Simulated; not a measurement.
# Simulated STM of Cu(111)-(2x1)-Tl surface alloy, part 2 of 3

Wanted: filled- and empty-state images of Cu(111)-(2x1)-Tl surface alloy.

Plane-wave DFT, PBE, built-in PAW (the session's first sound run).

So far, work function, upper face (eV): step 2 (relaxing the slab) 3.66.

### 3. Band densities for the images

This step: plane-wave DFT, PBE, built-in PAW; Tersoff-Hamann images.

In the Tersoff-Hamann model the current follows the density of the states between the Fermi level and the bias, at the tip's place. That density is a faint tail, so the mesh is dense, empty bands are added and converged tightly, and narrow windows give the spectrum.

Input file input.yaml:

```yaml
crystal:
  lattice:
    - [5.1053109602, 0.0, 0.0]
    - [1.27632774, 2.2106644929, 0.0]
    - [0.0, 0.0, 23.7607034153]
  atoms:
    - { symbol: Cu, position: [0.0, 0.0, 0.357733517] }
    - { symbol: Cu, position: [0.5, 0.0, 0.357733517] }
    - { symbol: Cu, position: [0.16666667, 0.33333333, 0.4454512262] }
    - { symbol: Cu, position: [0.66666667, 0.33333333, 0.4454512262] }
    - { symbol: Cu, position: [0.3363466366, 0.6636533634, 0.5355387295] }
    - { symbol: Cu, position: [0.8301374774, 0.6698625226, 0.5316834956] }
    - { symbol: Cu, position: [-0.0323383229, 0.0323383229, 0.6168210193] }
    - { symbol: Tl, position: [0.4684717506, 0.0315282494, 0.6684117297] }
kpoints:
  mp_grid: { grid: [12, 30, 1] }
hamiltonian:
  xc: pbe
scf:
  occupations: { method: fermi_dirac, width: 0.05 }
  convergence: { dr2_threshold: 1.0e-09 }
  n_extra_bands: 18
efield:
  axis: 3
  dipole_correction: true
  ramp_position: 0.97
  ramp_width: 0.06
output:
  band_densities:
    - { e_range: [-0.2, 0] }
    - { e_range: [-0.7, 0] }
    - { e_range: [-1.5, 0] }
    - { e_range: [0, 0.2] }
    - { e_range: [0, 0.7] }
    - { e_range: [0, 1.5] }
    - { e_range: [-2.0, -1.8] }
    - { e_range: [-1.8, -1.6] }
    - { e_range: [-1.6, -1.4] }
    - { e_range: [-1.4, -1.2] }
    - { e_range: [-1.2, -1.0] }
    - { e_range: [-1.0, -0.8] }
    - { e_range: [-0.8, -0.6] }
    - { e_range: [-0.6, -0.4] }
    - { e_range: [-0.4, -0.2] }
    - { e_range: [0.2, 0.4] }
    - { e_range: [0.4, 0.6] }
    - { e_range: [0.6, 0.8] }
    - { e_range: [0.8, 1.0] }
    - { e_range: [1.0, 1.2] }
    - { e_range: [1.2, 1.4] }
    - { e_range: [1.4, 1.6] }
    - { e_range: [1.6, 1.8] }
    - { e_range: [1.8, 2.0] }
  band_residual_tolerance: 0.0001
  dos: { projected: true, e_range: [-5, 4] }
  write_potential: true
  write_density: true
  volumetric_format: npy
```

On the command line:

```console
> dft run input.yaml --threads 4 --pin off --max-ram 6144MiB --backend cpu --events-out ev --progress --plain --runs-dir out
```

Numbers of over 12 decimals in the logs are rounded to 6 here.

Output:

```text
Warning: crystal.symmetry: narrowed to the stabiliser of the k-point mesh — unitary ops 2 → 1; excluded 1 operation that carries a point of the 12×30×1 mesh (shift [0, 0, 0]) off the mesh (the run samples exactly the mesh kpoints.mp_grid names, as under crystal.symmetry.detect: false, and its converged state has the mesh's symmetry, not the crystal's; ε∞, the Born charges and the force constants of a linear response (`dielectric:` by the response, `phonons.method: dfpt`) are averaged over those of the crystal's operations that the state keeps within a tolerance, where `mesh_tensors`, `unaveraged_element` or `gamma_mean_max_change_ev_ang2` stands beside them; [rest of the remark cut]
[...]
Crystal: 8 atoms, lattice volume = 268.166 Å³
Basis set: ecut = 420 eV, 5317 PW (Γ)
Bands: 91, of which v1, the nominal top of the filled ones, is band 73 counted from 1 (72 counted from 0)
Symmetry: 1 space group operations
k-points: 182 of 360 (time reversal used)
[...]
SCF iter   1: F=—  HF=-57817.993026 eV  |F-HF|=—  |Δ(HF+E_count)|=         —  Δρ=3.27e-3  dr2=2.56e-1  ethr=1.77e-3  p=0.066 e·Å  D=4.43e-2 V/Å  ΔV_dip=-1.05 eV  dr2_dipole=1.17e-1  V_vac-E_F(+/−)=3.68/4.73 eV  ⟨swp⟩=7.4  Hψ=72657  notcnv=0  defer=1152
[...]
SCF iter  13: F=-57817.990115 eV  HF=-57817.990115 eV  |F-HF|=7.64e-10  |Δ(HF+E_count)|=   1.45e-9  Δρ=2.80e-7  dr2=1.81e-10  ethr=1.00e-12  p=0.075 e·Å  D=5.08e-2 V/Å  ΔV_dip=-1.21 eV  dr2_dipole=1.16e-11  V_vac-E_F(+/−)=3.63/4.84 eV  ⟨swp⟩=17.4  Hψ=84865  notcnv=0
SCF 1 converged in 13 iterations: F = -57817.990115 eV  dr2 = 1.81e-10
[...]
SCF converged after 13 iterations
Free energy (F): -57817.990115 eV
[...]
Internal energy: -57817.967186 eV  (E = F + TS)
E sigma→0 (E₀):  -57817.978650 eV
Entropy (-TS):   -0.022929 eV (-2.866 meV/atom)
Fermi energy:    3.813239 eV
Dipole field:    D = 0.050769 V/Å  (p = 0.075239 e·Å, saw-weighted, corrected)
Work function:   Φ+ = 3.6337 eV   Φ− = 4.8401 eV
[...]
--- Band table (eV; the first three rows and the last of 182) ---
  k-point 0: bands = [... 69 lower, 2.2490, 2.3166, 2.4997, 3.0065, 3.2377, 4.1951, 4.7566, 5.0692, ... 14 higher]
  k-point 1: bands = [... 69 lower, 2.2153, 2.2957, 2.4596, 3.0917, 3.2644, 4.1407, 4.7725, 5.0816, ... 14 higher]
  k-point 2: bands = [... 69 lower, 2.2049, 2.2492, 2.3798, 3.2296, 3.3789, 4.0349, 4.8266, 5.1802, ... 14 higher]
  k-point 181: bands = [... 69 lower, 2.8248, 3.7466, 3.8182, 4.7161, 4.8611, 6.3816, 6.9320, 8.4722, ... 14 higher]
--- Band densities, each state counted as filled ---
  window                                       electrons  max residual (eV)  cut levels
  e_range: [-0.2, 0]                            0.544444             5.5e-6           0
  e_range: [-0.7, 0]                            2.011111             5.5e-6           0
  e_range: [-1.5, 0]                            5.350000             5.5e-6           0
  e_range: [0, 0.2]                             0.483333             1.9e-5           0
  e_range: [0, 0.7]                             1.838889             3.7e-5           0
  e_range: [0, 1.5]                             3.950000             4.8e-5           0
  e_range: [-2, -1.8]                           5.005556             2.8e-6           0
  e_range: [-1.8, -1.6]                         6.816667             2.9e-6           0
  e_range: [-1.6, -1.4]                         3.611111             2.8e-6           0
  e_range: [-1.4, -1.2]                         0.911111             1.9e-6           0
  e_range: [-1.2, -1]                           0.650000             2.2e-6           0
  e_range: [-1, -0.8]                           0.638889             3.0e-6           0
  e_range: [-0.8, -0.6]                         0.533333             3.0e-6           0
  e_range: [-0.6, -0.4]                         0.588889             2.9e-6           0
  e_range: [-0.4, -0.2]                         0.544444             3.0e-6           0
  e_range: [0.2, 0.4]                           0.616667             2.5e-5           0
  e_range: [0.4, 0.6]                           0.583333             3.7e-5           0
  e_range: [0.6, 0.8]                           0.311111             3.6e-5           0
  e_range: [0.8, 1]                             0.538889             4.5e-5           0
  e_range: [1, 1.2]                             0.533333             4.2e-5           0
  e_range: [1.2, 1.4]                           0.722222             4.8e-5           0
  e_range: [1.4, 1.6]                           0.438889             4.3e-5           0
  e_range: [1.6, 1.8]                           0.422222             3.0e-5           0
  e_range: [1.8, 2]                             0.511111             3.4e-5           0
```

The job ended after 4.1 min (4 threads of Arm Neoverse V1, shared host; peak memory 4.1 GiB).

This step gave:

| Item | Value |
| --- | --- |
| energy at zero smearing | -57817.9787 eV |
| work function, upper face | 3.634 eV |
| work function, lower face | 4.840 eV |
| dipole along the normal | 0.07524 e·Å |
| decay constant at -0.2 V | 1.017 Å⁻¹ |
| decay constant at -0.7 V | 1.063 Å⁻¹ |
| decay constant at -1.5 V | 1.106 Å⁻¹ |
| decay constant at +0.2 V | 1.023 Å⁻¹ |
| decay constant at +0.7 V | 1.004 Å⁻¹ |
| decay constant at +1.5 V | 0.8207 Å⁻¹ |
| step between the vacuum levels | -1.206 eV |

Tip height over the top atom over a1 and a2. Constant current at the density 1.402e-05 e/Å^3, sample bias +0.2 V.

Values in Å, 12 rows by 16 columns, each cell a mean:
```
3.67 3.74 3.85 3.95 4.04 4.11 4.16 4.18 4.18 4.15 4.10 4.03 3.94 3.83 3.73 3.66
3.67 3.75 3.85 3.95 4.04 4.11 4.16 4.18 4.18 4.15 4.10 4.03 3.94 3.83 3.73 3.66
3.67 3.75 3.85 3.95 4.04 4.11 4.15 4.18 4.18 4.15 4.10 4.03 3.94 3.84 3.73 3.67
3.68 3.75 3.85 3.95 4.04 4.11 4.15 4.18 4.17 4.15 4.10 4.03 3.94 3.84 3.74 3.67
3.68 3.75 3.85 3.96 4.04 4.11 4.15 4.17 4.17 4.15 4.10 4.03 3.94 3.84 3.74 3.67
3.68 3.75 3.86 3.96 4.04 4.11 4.15 4.17 4.17 4.15 4.10 4.03 3.94 3.83 3.74 3.67
3.68 3.76 3.86 3.96 4.05 4.11 4.15 4.18 4.17 4.15 4.10 4.02 3.93 3.83 3.73 3.67
3.68 3.75 3.86 3.96 4.05 4.11 4.16 4.18 4.17 4.15 4.10 4.02 3.93 3.83 3.73 3.67
3.67 3.75 3.86 3.96 4.05 4.11 4.16 4.18 4.18 4.15 4.10 4.02 3.93 3.83 3.73 3.66
3.67 3.75 3.86 3.96 4.05 4.11 4.16 4.18 4.18 4.15 4.10 4.02 3.93 3.83 3.73 3.66
3.67 3.75 3.85 3.96 4.05 4.11 4.16 4.18 4.18 4.15 4.10 4.03 3.93 3.83 3.72 3.66
3.67 3.75 3.85 3.95 4.04 4.11 4.16 4.18 4.18 4.15 4.10 4.03 3.94 3.83 3.73 3.66
```
Columns: a1 from 0 to 0.944; rows upwards: a2 from 0 to 0.944.

Tip height over the top atom over a1 and a2. Constant current at the density 4.914e-05 e/Å^3, sample bias +0.7 V.

Ten even steps from '0' (3.73 Å) to '9' (4.16 Å):
```
012467899998764210
012467899998764210
012467899998764210
012467899998764210
012467899998764210
012467899998764210
012467899998764210
012467899998764210
013467899998764210
013467899998764210
013467899998754210
013467899998754210
013467899998754210
012467899998754200
012467899998754200
012467899998764200
012467899998764200
012467899998764200
```
Columns: a1 from 0 to 0.944; rows upwards: a2 from 0 to 0.944.

Tip height over the top atom over a1 and a2. Constant current at the density 3.227e-03 e/Å^3, sample bias +1.5 V.

Values in Å, 12 rows by 16 columns, each cell a mean:
```
1.72 1.90 2.14 2.36 2.53 2.66 2.74 2.79 2.79 2.76 2.68 2.56 2.40 2.18 1.93 1.73
1.74 1.91 2.14 2.35 2.52 2.64 2.73 2.77 2.78 2.75 2.68 2.57 2.41 2.20 1.96 1.76
1.78 1.95 2.16 2.35 2.51 2.62 2.71 2.75 2.77 2.74 2.67 2.57 2.42 2.22 1.99 1.80
1.82 1.98 2.18 2.36 2.51 2.62 2.70 2.74 2.75 2.72 2.66 2.56 2.42 2.23 2.01 1.83
1.85 2.01 2.21 2.39 2.53 2.63 2.69 2.73 2.73 2.70 2.64 2.54 2.40 2.22 2.01 1.84
1.86 2.03 2.24 2.41 2.54 2.64 2.70 2.73 2.73 2.69 2.63 2.52 2.38 2.20 2.00 1.84
1.85 2.04 2.25 2.43 2.57 2.66 2.72 2.74 2.73 2.69 2.61 2.50 2.36 2.17 1.97 1.82
1.83 2.03 2.25 2.44 2.58 2.68 2.73 2.76 2.74 2.69 2.61 2.49 2.34 2.15 1.94 1.80
1.80 2.01 2.24 2.44 2.59 2.69 2.75 2.78 2.76 2.71 2.62 2.49 2.33 2.12 1.91 1.75
1.76 1.98 2.22 2.43 2.58 2.69 2.76 2.79 2.77 2.72 2.63 2.50 2.33 2.11 1.88 1.72
1.73 1.94 2.19 2.41 2.57 2.69 2.76 2.80 2.79 2.74 2.65 2.53 2.35 2.13 1.88 1.70
1.71 1.91 2.17 2.39 2.55 2.68 2.76 2.80 2.79 2.75 2.67 2.54 2.37 2.15 1.89 1.70
```
Columns: a1 from 0 to 0.944; rows upwards: a2 from 0 to 0.944.

Tip height over the top atom over a1 and a2. Constant current at the density 1.125e-03 e/Å^3, sample bias -1.5 V.

Ten even steps from '_' (1.95 Å) to '@' (2.75 Å):
```
__..--++**##%%@@@@@@@@%%##**==::..__
__..--==**##%%@@@@@@@@%%##**==::..__
__..--==**##%%@@@@@@@@%%##**==--..__
__..--==**##%%@@@@@@@@%%##**++--..__
__..--++**##%%@@@@@@@@%%##**++--..__
__..--++**##%%@@@@@@@@%%##**++--..__
__..--++**##%%@@@@@@@@%%##**==--..__
__..--++**##%%@@@@@@@@%%##**==--..__
__::--++**##%%@@@@@@@@%%##**==--..__
__::--++**%%%%@@@@@@%%%%##**==::..__
__::--++##%%%%@@@@@@@@%%##**==::..__
__..--++##%%@@@@@@@@@@%%##++==::..__
__..--++##%%@@@@@@@@@@%%##++==::..__
__..--++##%%@@@@@@@@@@%%##++==::____
__..--++##%%@@@@@@@@@@%%##**==::____
__..--++**%%@@@@@@@@@@%%##**==::____
__..--++**%%@@@@@@@@@@%%##**==::____
__..--++**%%@@@@@@@@@@%%##**==::____
```
Columns: a1 from 0 to 0.944; rows upwards: a2 from 0 to 0.944.

Density over a1 and a2. Constant height 4 Å over the top atom, sample bias +0.2 V.

Ten even steps from '0' (0.76 × 1e-5 e/Å³) to '9' (2.09 × 1e-5 e/Å³):
```
001346899997642100
001346899997642100
001346899997642100
001346899997642100
001346899997642100
001346899997642100
001346899997642100
001346899987642100
001346899987642100
001346899987642100
001356899987642100
001356899987642100
001356899997642100
001356899997642100
001356899997642100
001346899997642100
001346899997642100
001346899997642100
```
Columns: a1 from 0 to 0.944; rows upwards: a2 from 0 to 0.944.

Local density of states 4 A over the top atom against energy, zero at the Fermi level; values in e/(Å³ eV):

```tsv
energy (eV)	mean over the cell	over Tl (atom 8)	over Cu (atom 7)
-1.90	6.7e-6	9.2e-6	4.4e-6
-1.70	1.0e-5	1.6e-5	5.2e-6
-1.50	1.3e-5	1.9e-5	8.3e-6
-1.30	1.7e-5	2.6e-5	9.2e-6
-1.10	1.9e-5	2.6e-5	1.2e-5
-0.90	2.5e-5	3.8e-5	1.3e-5
-0.70	2.9e-5	4.3e-5	1.6e-5
-0.50	2.6e-5	3.5e-5	1.7e-5
-0.30	3.9e-5	5.3e-5	2.6e-5
-0.10	5.4e-5	7.1e-5	3.8e-5
0.10	7.0e-5	1.0e-4	3.8e-5
0.30	6.5e-5	9.1e-5	4.0e-5
0.50	7.9e-5	1.0e-4	5.5e-5
0.70	4.6e-5	6.7e-5	2.6e-5
0.90	1.8e-4	2.2e-4	1.4e-4
1.10	2.3e-4	3.1e-4	1.7e-4
1.30	7.2e-4	8.7e-4	5.7e-4
1.50	4.2e-4	5.2e-4	3.3e-4
1.70	1.8e-4	2.2e-4	1.3e-4
1.90	4.8e-4	5.8e-4	3.9e-4
```

States from -0.7 to 0 eV. Planar mean of the window's density against height over the top atom:

```tsv
height over the top atom (Å)	planar mean of the window's density (e/Å³)
1.50	0.00424
1.75	0.00273
2.00	0.00171
2.25	0.00104
2.50	6.3e-4
2.75	3.8e-4
3.00	2.3e-4
3.25	1.3e-4
3.50	8.0e-5
3.75	4.7e-5
4.00	2.8e-5
4.25	1.6e-5
4.50	9.5e-6
4.75	5.5e-6
5.00	3.2e-6
5.25	1.9e-6
5.50	1.1e-6
5.75	6.4e-7
6.00	3.8e-7
6.25	2.2e-7
6.50	1.3e-7
```

Projected DOS per atom over height of the atomic layer and energy from the Fermi level. Layers: Cu2 Cu2 Cu2 Cu Tl from below.

Ten even steps from '0' (0.04 states/eV) to '9' (5.06 states/eV), each cell a mean:
```
00000
00000
00000
00000
00000
00001
00001
00000
00001
00000
00000
00000
00000
87510
86750
74790
97690
45690
34460
25420
13210
02100
```
Columns: height of the atomic layer (Å) from 8.5 to 15.9 (not evenly spaced); rows upwards: energy from the Fermi level (eV) from -4.97 to 3.92.

Band density in the ca plane at fractional y = 0.000, with atoms of Cu and Tl within 0.2 Å of it.

Values in units of 1e-2 Å⁻³, 8 rows by 16 columns, each cell a mean:
```
0.7 2.4 0.2 0.4 0.3 0.3 0.3 2.6 0.4 0.1 0.0 0.0 0.0 0.0 0.0 0.0
0.4 0.3 0.3 0.4 0.3 0.4 0.3 0.3 0.3 0.2 0.1 0.0 0.0 0.0 0.0 0.0
0.3 0.4 0.3 0.5 0.3 0.4 0.2 0.3 0.3 0.3 0.1 0.0 0.0 0.0 0.0 0.0
0.6 5.0 0.3 0.4 0.3 0.3 0.2 0.2 0.3 0.3 0.2 0.0 0.0 0.0 0.0 0.0
0.5 2.6 0.2 0.3 0.3 0.3 0.2 0.2 0.3 0.3 0.2 0.0 0.0 0.0 0.0 0.0
0.3 0.3 0.3 0.4 0.3 0.4 0.3 0.2 0.2 0.3 0.1 0.0 0.0 0.0 0.0 0.0
0.4 0.4 0.3 0.5 0.3 0.3 0.3 0.3 0.3 0.2 0.1 0.0 0.0 0.0 0.0 0.0
0.8 4.7 0.3 0.4 0.3 0.3 0.3 2.1 0.4 0.1 0.0 0.0 0.0 0.0 0.0 0.0
```
Columns run along c (16.0 Å, from fractional 0.31 to 0.98 of the cell), rows up along a (5.1 Å). Atoms in or near the plane, at fractional coordinates: Cu at (0.36, 0.00), Cu at (0.36, 0.50), Cu at (0.62, 0.97), Tl at (0.67, 0.47).

Band density in the ca plane at fractional y = 0.000, with atoms of Cu and Tl within 0.2 Å of it.

Values in Å⁻³, 8 rows by 16 columns, each cell a mean:
```
0.02 0.09 0.01 0.01 0.01 0.01 0.01 0.13 0.02 0.00 0.00 0.00 0.00 0.00 0.00 0.00
0.01 0.01 0.01 0.01 0.01 0.02 0.01 0.01 0.01 0.01 0.00 0.00 0.00 0.00 0.00 0.00
0.01 0.02 0.01 0.01 0.01 0.01 0.01 0.01 0.01 0.01 0.00 0.00 0.00 0.00 0.00 0.00
0.03 0.19 0.01 0.01 0.01 0.01 0.01 0.01 0.01 0.01 0.01 0.00 0.00 0.00 0.00 0.00
0.02 0.10 0.01 0.01 0.01 0.01 0.01 0.01 0.01 0.01 0.01 0.00 0.00 0.00 0.00 0.00
0.01 0.01 0.01 0.01 0.01 0.01 0.01 0.01 0.01 0.01 0.00 0.00 0.00 0.00 0.00 0.00
0.01 0.02 0.01 0.01 0.01 0.01 0.01 0.01 0.01 0.01 0.00 0.00 0.00 0.00 0.00 0.00
0.02 0.18 0.01 0.01 0.01 0.01 0.01 0.11 0.02 0.00 0.00 0.00 0.00 0.00 0.00 0.00
```
Columns run along c (16.0 Å, from fractional 0.31 to 0.98 of the cell), rows up along a (5.1 Å). Atoms in or near the plane, at fractional coordinates: Cu at (0.36, 0.00), Cu at (0.36, 0.50), Cu at (0.62, 0.97), Tl at (0.67, 0.47).

Band density in the ca plane at fractional y = 0.000, with atoms of Cu and Tl within 0.2 Å of it.

Ten steps, logarithmic in the rise over the least value, from '0' (0.0 Å⁻³) to '9' (1.6 Å⁻³), each cell a mean:
```
23588311111111111125884211000000000000000000
12354211111111221123443211000000000000000000
11222111222112232112222211100000000000000000
11221111222112332111112221110000000000000000
12233111222111222111111122211000000000000000
12476211111111111111111122221000000000000000
23699411111111111111111221221000000000000000
23588311111111111111111221121000000000000000
12354211111111121111111122221000000000000000
11222111222111222111111122211000000000000000
11221111222111232111111222110000000000000000
12233111122111222112222111100000000000000000
12476211111111111123442211000000000000000000
23699411111111111125874211000000000000000000
```
Columns run along c (16.0 Å, from fractional 0.31 to 0.98 of the cell), rows up along a (5.1 Å). Atoms in or near the plane, at fractional coordinates: Cu at (0.36, 0.00), Cu at (0.36, 0.50), Cu at (0.62, 0.97), Tl at (0.67, 0.47).

By hand: a state at energy E under a flat barrier decays with κ = 0.512 √(barrier in eV) Å⁻¹. For the window at +0.2 V the mean barrier is 3.63 − (+0.10) = 3.53 eV, so κ = 0.96 Å⁻¹ for states at the zone centre; the fit gives 1.02 Å⁻¹. It is larger, as for states with momentum along the surface, which decay faster.

Over the biases and setpoints the corrugation runs from 0.32 to 1.1 Å.

### 4. A changed input

A run with a changed input: it repeats the earlier run that gave the images with kpoints.mp_grid.grid from [12, 30, 1] to [4, 7, 1]; its output block differs too.

input.yaml, the sections that differ from step 3:

```yaml
kpoints:
  mp_grid: { grid: [4, 7, 1] }
output:
  band_densities: [{ e_range: [-0.7, 0] }, { e_range: [0, 0.7] }]
  write_potential: true
  write_density: true
  volumetric_format: npy
# crystal, hamiltonian, scf, efield: as in step 3
```

Output:

```text
[...]
Crystal: 8 atoms, lattice volume = 268.166 Å³
Basis set: ecut = 420 eV, 5317 PW (Γ)
Bands: 91, of which v1, the nominal top of the filled ones, is band 73 counted from 1 (72 counted from 0)
Symmetry: 1 space group operations
k-points: 15 of 28 (time reversal used)
[...]
SCF iter   1: F=—  HF=-57818.014891 eV  |F-HF|=—  |Δ(HF+E_count)|=         —  Δρ=4.51e-3  dr2=5.08e-1  ethr=1.77e-3  p=0.066 e·Å  D=4.43e-2 V/Å  ΔV_dip=-1.05 eV  dr2_dipole=2.40e-1  V_vac-E_F(+/−)=3.70/4.75 eV  ⟨swp⟩=7.4  Hψ=6002  notcnv=0  defer=97
[...]
SCF iter  14: F=-57817.995799 eV  HF=-57817.995799 eV  |F-HF|=2.33e-10  |Δ(HF+E_count)|=   1.11e-9  Δρ=2.52e-7  dr2=1.64e-10  ethr=1.00e-12  p=0.077 e·Å  D=5.22e-2 V/Å  ΔV_dip=-1.24 eV  dr2_dipole=9.37e-12  V_vac-E_F(+/−)=3.56/4.80 eV  ⟨swp⟩=14.1  Hψ=5583  notcnv=0
SCF 1 converged in 14 iterations: F = -57817.995799 eV  dr2 = 1.64e-10
[...]
SCF converged after 14 iterations
Free energy (F): -57817.995799 eV
[...]
Internal energy: -57817.974724 eV  (E = F + TS)
E sigma→0 (E₀):  -57817.985262 eV
Entropy (-TS):   -0.021075 eV (-2.634 meV/atom)
Fermi energy:    3.846246 eV
Dipole field:    D = 0.052211 V/Å  (p = 0.077376 e·Å, saw-weighted, corrected)
Work function:   Φ+ = 3.5643 eV   Φ− = 4.8049 eV
[...]
--- Band table (eV; the first three rows and the last of 15) ---
  k-point 0: bands = [... 69 lower, 2.2839, 2.4058, 2.5677, 3.0438, 3.2533, 4.2189, 4.7525, 5.0975, ... 14 higher]
  k-point 1: bands = [... 69 lower, 2.2582, 2.3528, 2.5331, 3.3187, 3.8960, 4.1147, 5.0167, 5.7422, ... 14 higher]
  k-point 2: bands = [... 69 lower, 2.2746, 2.3579, 3.1045, 3.8361, 4.2459, 5.0673, 5.9743, 7.0859, ... 14 higher]
  k-point 14: bands = [... 69 lower, 2.8780, 3.4378, 4.2011, 5.1981, 5.3366, 6.4296, 7.3050, 7.9595, ... 14 higher]
--- Band densities, each state counted as filled ---
  window                                       electrons  max residual (eV)  cut levels
  e_range: [-0.7, 0]                            2.285714             3.7e-6           0
  e_range: [0, 0.7]                             1.642857             2.4e-5           0
```

It took 19 s on 4 threads; peak memory 0.97 GiB.

```tsv
quantity	this run	earlier run	difference
work function, upper face (eV)	3.564	3.634	-0.069
work function, lower face (eV)	4.805	4.840	-0.035
dipole along the normal (e·Å)	0.07738	0.07524	0.0021
decay constant at -0.7 V (Å⁻¹)	1.054	1.063	-0.0086
corrugation at -0.7 V, setpoint from 2.5 Å (Å)	0.6220	0.8037	-0.18
decay constant at +0.7 V (Å⁻¹)	0.9761	1.004	-0.028
corrugation at +0.7 V, setpoint from 2.5 Å (Å)	0.8023	1.002	-0.20
```

What moves beyond 0.01 in its unit (for the dipole 0.5 % and 5e-5 e·Å, for corrugations under 0.1 Å a tenth of their size): corrugation at +0.7 V, setpoint from 2.5 Å (-0.199 Å), corrugation at -0.7 V, setpoint from 2.5 Å (-0.182 Å), work function, upper face (-0.0695 eV), dipole along the normal (+0.00214 e·Å) and work function, lower face (-0.0352 eV), among others.

The change shows in the results, which are not taken further.

[end of part 2 of 3]

[Logs are printed without paths, hosts, clocks, repeated set-up lines and the standing remarks that a program may print on its own settings, such as how far it seeks lower states.]

[Hosts, paths, dates, database ids (printed as entryN), source tags and the programs' standing remarks are cut or masked in the printed files.]
